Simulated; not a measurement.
# Rh(111) / 1 layer Pd(111) / Rh(111): resistance against film thickness, part 3 of 3

How does the resistance across the layers grow with the film in Rh(111) / 1 layer Pd(111) / Rh(111)?

unnamed code; plane-wave DFT, PBE, PAW files; ballistic transport by layer matching (Landauer), zero bias; PAW set soft_1 (the session's first sound run).

So far. Step 6 (With 9 layers, k-mesh 16×16×1, film layers 9): The conductance of the junction is 8.7e14 S/m², 0.87 % under the 8.8e14 S/m² of the last finished run, within the error estimates, leads' steps apart, of 3.6 and 3.6 %.

## 7. All levels side by side

Times are for 4 threads of Arm Neoverse V2, shared host. Results by setting:

```
no.  film layers  area resistance that the stack adds (contact term taken off, spin by spin) (fΩ m²)  conductance of the junction (S/m²)     time  memory (GiB)
  1            1                                                                              0.2303                             1.47e15  1.7 min          0.82
  2            3                                                                              0.5612                             9.90e14     66 s          0.94
  3            5                                                                              0.6644                             8.98e14  1.9 min           1.3
  4            7                                                                              0.6875                             8.79e14     92 s           1.3
  5            9                                                                              0.6981                             8.71e14    2 min           1.7
```

## 8. With 3 layers

A repeat with a changed input, to see how far the result depends on it.

This step: plane-wave DFT, PBE, PAW files; ballistic transport by layer matching (Landauer), zero bias; changed: output.transmission.temperature = 200.0; PAW set soft_1.

System of this step: Rh(111) / 3 layers Pd(111) / Rh(111). The cell holds 12 atoms: 9 Rh and 3 Pd. Cell: a = 2.689 Å, b = 2.689 Å, c = 26.810 Å, α = 90.0°, β = 90.0°, γ = 120.0°. It derives from Rh and Pd. Regions: lead, 9 atoms (9 Rh); films, 3 atoms (3 Pd). The structure is stacked along c, and the current runs across the ab planes.

The input, input.yaml:

```yaml
crystal:
  lattice:
    - [2.6891977995, 0.0, 0.0]
    - [-1.3445988998, 2.3289136102, 0.0]
    - [0.0, 0.0, 26.8095044458]
  atoms:
    - { symbol: Rh, position: [0.0, 0.0, 0.0409504177] }
    - { symbol: Rh, position: [0.3333333333, 0.6666666667, 0.122851253] }
    - { symbol: Rh, position: [0.6666666667, 0.3333333333, 0.2047520883] }
    - { symbol: Rh, position: [0.0, 0.0, 0.2866529236] }
    - { symbol: Pd, position: [0.3333333333, 0.6666666667, 0.371418755] }
    - { symbol: Pd, position: [0.6666666667, 0.3333333333, 0.4590495823] }
    - { symbol: Pd, position: [0.0, 0.0, 0.5466804097] }
    - { symbol: Rh, position: [0.3333333333, 0.6666666667, 0.631446241] }
    - { symbol: Rh, position: [0.6666666667, 0.3333333333, 0.7133470764] }
    - { symbol: Rh, position: [0.0, 0.0, 0.7952479117] }
    - { symbol: Rh, position: [0.3333333333, 0.6666666667, 0.877148747] }
    - { symbol: Rh, position: [0.6666666667, 0.3333333333, 0.9590495823] }
kpoints:
  mp_grid: { grid: [16, 16, 1] }
hamiltonian:
  xc: pbe
  pseudopotentials: { kind: paw, paw: { folder: soft_1 } }
scf:
  occupations: { method: fermi_dirac, width: 0.1 }
output:
  transmission:
    leads: [[0, 1]]
    kmesh: [32, 32]
    e_range: [-0.27, 0.27]
    de: 0.036
    temperature: 200.0
  write_potential: true
  write_density: true
  volumetric_format: npy
```

On the command line:

```console
dft run input.yaml --threads 4 --pin off --max-ram 8192MiB --backend cpu --events-out ev --progress --plain --runs-dir out
```

Numbers of over 12 decimals in the logs are rounded to 6 here.

What it wrote:

```text
[...]
Crystal: 12 atoms, lattice volume = 167.905 Å³
Basis set: ecut = 420 eV, 3323 PW (Γ)
Bands: 125, of which v1, the nominal top of the filled ones, is band 104 counted from 1 (103 counted from 0)
Symmetry: 12 space group operations
[...]
k-points: 30 of 256
[...]
SCF iter   1: F=—  HF=-78564.358779 eV  |F-HF|=—  |Δ(HF+E_count)|=         —  Δρ=2.76e-1  dr2=3.48e3  ethr=3.10e-3  ⟨swp⟩=5.2  Hψ=12721  notcnv=0  defer=54
[...]
SCF iter  11: F=-78545.178021 eV  HF=-78545.178021 eV  |F-HF|=6.78e-8  |Δ(HF+E_count)|=   1.16e-8  Δρ=1.84e-6  dr2=7.01e-8  ethr=4.83e-11  ⟨swp⟩=7.8  Hψ=10438  notcnv=0
SCF 1 converged in 11 iterations: F = -78545.178021 eV  dr2 = 7.01e-8
[...]
transmission: 490 of 4896 steps passed
transmission: 982 of 4896 steps passed
[...]
transmission: 4896 of 4896 steps passed
SCF converged after 11 iterations
Free energy (F): -78545.178021 eV
[...]
Internal energy: -78544.593368 eV  (E = F + TS)
E sigma→0 (E₀):  -78544.885694 eV
Entropy (-TS):   -0.584653 eV (-48.721 meV/atom)
Fermi energy:    21.722826 eV
[...]
--- Band table (eV; the first three rows and the last of 30) ---
  k-point 0: bands = [... 100 lower, 20.6663, 20.7168, 20.7168, 20.8113, 20.8113, 20.9274, 20.9274, 21.2467, ... 17 higher]
  k-point 1: bands = [... 100 lower, 20.6345, 20.6480, 20.6880, 20.7433, 20.7716, 20.8582, 20.8750, 21.0831, ... 17 higher]
  k-point 2: bands = [... 100 lower, 20.3858, 20.4261, 20.6382, 20.6919, 20.7797, 20.8341, 20.8965, 21.0418, ... 17 higher]
  k-point 29: bands = [... 100 lower, 21.7255, 21.9100, 21.9217, 21.9402, 22.0655, 22.0801, 22.0864, 22.2509, ... 17 higher]
--- Transmission ---
  basis      : 55 plane waves across, 48 finite elements along
  points     : 102, standing for a mesh of 32 x 32
[...]
channels       : 1.792969e0 a spin
    conductance    : none, the energies end too early or step too widely for 200 K: set another output.transmission.e_range or a lower de, or, where they end at an eighth of basis.ecutwfc, a higher one
    slowest decay  : 0.0619 /Å at (0.4062, 0.1875)
  junction   : crystal 0 to crystal 0, -0.70 to 23.92 Å
    transmission   : 8.057805e-1 a spin
[...]
```

Run time: 42 s. Hardware: 4 threads of Arm Neoverse V2, shared host; peak memory 0.94 GiB; 2.6 min of CPU time.

This step gave:

```yaml
free_energy: -78545.1780 eV
energy_at_zero_smearing: -78544.8857 eV
fermi_energy: 21.72 eV
step_of_the_lead_s_potential: 3.4 meV
```

Per spin. The transmission, zone mean by energy, zero at the Fermi level:

```
energy (eV)  transmission, zone mean
     -0.270                    0.949
     -0.234                    0.932
     -0.198                    0.949
     -0.162                    0.929
     -0.126                    0.904
     -0.090                    0.873
     -0.054                    0.846
     -0.018                    0.809
      0.018                    0.806
      0.054                    0.762
      0.090                    0.713
      0.126                    0.667
      0.162                    0.620
      0.198                    0.597
      0.234                    0.589
      0.270                    0.575
```

With these settings the solved energies don't cover or resolve the Fermi function, so the program prints no conductance.

## 9. Outcome

```yaml
area_resistance_1_layer: 0.230 fΩ m²
area_resistance_3_layers: 0.561 fΩ m²
area_resistance_5_layers: 0.664 fΩ m²
area_resistance_7_layers: 0.687 fΩ m²
area_resistance_9_layers: 0.698 fΩ m²
```

The stack adds 0.23 fΩ m² with 1 layer and 0.70 fΩ m² with 9. From 3 to 9 layers it grows by 24 %; nothing scatters inside a perfect film, so this is no ohmic growth, and the error estimates, with the leads' steps, cover part of it. Atoms sit on ideal sites and aren't relaxed. The program's estimate of the error from the leads' steps alone runs to 37 %, although the steps are small; only longer leads would test it. Pd(111) is compressed by 2.2 % in plane to fit Rh(111).

[Logs are printed without paths, hosts, clocks, repeated set-up lines and the standing remarks that a program may print on its own settings, such as how far it seeks lower states.]

[Hosts, paths, dates, database ids (printed as entryN), source tags and the programs' standing remarks are cut or masked in the printed files.]
